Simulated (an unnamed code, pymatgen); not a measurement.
**Indexing a powder pattern**

A single-phase powder gives the lines below with neutrons of λ = 1.594 Å (absorption by B left out). It contains Sn, Rh and B. Its calculated density is 7.45 g/cm³.

Simulated with pymatgen: kinematic powder neutron diffraction, constant wavelength, bound coherent scattering lengths of natural elements, Lorentz factor 1/(sin² θ cos θ), nuclear scattering alone; no thermal factor. In this Laue class inequivalent planes fall at the same angle; a line is named by one strong member, which may differ between radiations. Listed are lines of intensity 0.1 or more between 5° and 100°, the first 20.

```tsv
2θ (°)	d (Å)	I
21.691	4.2358	4.5
27.231	3.3856	1.2
28.367	3.2527	0.1
34.146	2.7147	27.8
40.817	2.2856	37.4
43.192	2.1654	12.1
44.211	2.1179	37.1
44.966	2.0842	100.0
52.484	1.8025	15.0
54.239	1.7484	1.7
56.174	1.6928	7.7
57.018	1.6698	0.6
58.689	1.6263	18.7
61.130	1.5673	10.3
64.114	1.5016	3.0
67.401	1.4364	11.9
68.731	1.4119	51.4
69.678	1.3951	7.0
71.915	1.3573	56.5
74.681	1.3140	17.9
```

**Task.** Index the lines, give the cell and say what the absences tell of the space group.

A cell with hexagonal axes accounts for every line: 1/d² = 4(h² + hk + k²)/(3a²) + l²/c². Least squares over the listed lines gives 4/(3a²) = 0.045233 and 1/c² = 0.010502 Å⁻².

| 2θ (°) | 1/d² obs | hkl | 1/d² calc |
| --- | --- | --- | --- |
| 21.691 | 0.05574 | 101 | 0.05573 |
| 27.231 | 0.08724 | 012 | 0.08724 |
| 28.367 | 0.09452 | 003 | 0.09452 |
| 34.146 | 0.13570 | 110 | 0.13570 |
| 40.817 | 0.19143 | 021 | 0.19143 |
| 43.192 | 0.21327 | 104 | 0.21327 |
| 44.211 | 0.22294 | 202 | 0.22294 |
| 44.966 | 0.23022 | 113 | 0.23022 |
| 52.484 | 0.30779 | 015 | 0.30779 |
| 54.239 | 0.32713 | 211 | 0.32713 |
| 56.174 | 0.34896 | 024 | 0.34896 |
| 57.018 | 0.35864 | 122 | 0.35864 |
| 58.689 | 0.37808 | 006 | 0.37808 |
| 61.130 | 0.40709 | 300 | 0.40709 |
| 64.114 | 0.44349 | 205 | 0.44348 |
| 67.401 | 0.48466 | 214 | 0.48466 |
| 68.731 | 0.50161 | 303 | 0.50161 |
| 69.678 | 0.51377 | 116 | 0.51377 |
| 71.915 | 0.54279 | 220 | 0.54279 |
| 74.681 | 0.57919 | 125 | 0.57918 |

Cell: a = 5.4293 Å, c = 9.7580 Å; volume 249.1 Å³.

All indices obey -h+k+l=3n, so the lattice is rhombohedrally centred (R). The space group sets no further condition on zones or rows. Absences alone leave R3, R-3, R32, R3m and R-3m; intensities must choose among them.

The cell's mass is ρV/1.6605 = 1118 u, which 3 × Sn2B3Rh (372.76 u each) matches.

The structure behind the pattern is Sn2B3Rh in R-3m (no. 166):

| site | atom | x | y | z |
| --- | --- | --- | --- | --- |
| 6c | Sn | 1/3 | 2/3 | 0.0238 |
| 3a | Rh | 0 | 0 | 0 |
| 9d | B | 1/6 | 1/3 | 5/6 |

The structure is made up (other elements in a known structure type) and was relaxed with DFT (PBEsol) in that symmetry; it need not be stable.

What the underlying runs cost (Sn2B3Rh), all on 4 threads of Arm Neoverse V2, shared host:

| program | run | level | atoms | k-mesh | cutoff | wall time |
| --- | --- | --- | --- | --- | --- | --- |
| pymatgen | neutron powder pattern | – | – | – | – | 1.3 s |
| unnamed code | cell relaxation | PBEsol | 6 | 7×7×7 | 420 eV | 18 s |

[Logs are printed without paths, hosts, clocks, repeated set-up lines and the standing remarks that a program may print on its own settings, such as how far it seeks lower states.]

[A formula made up here can match a known compound.]
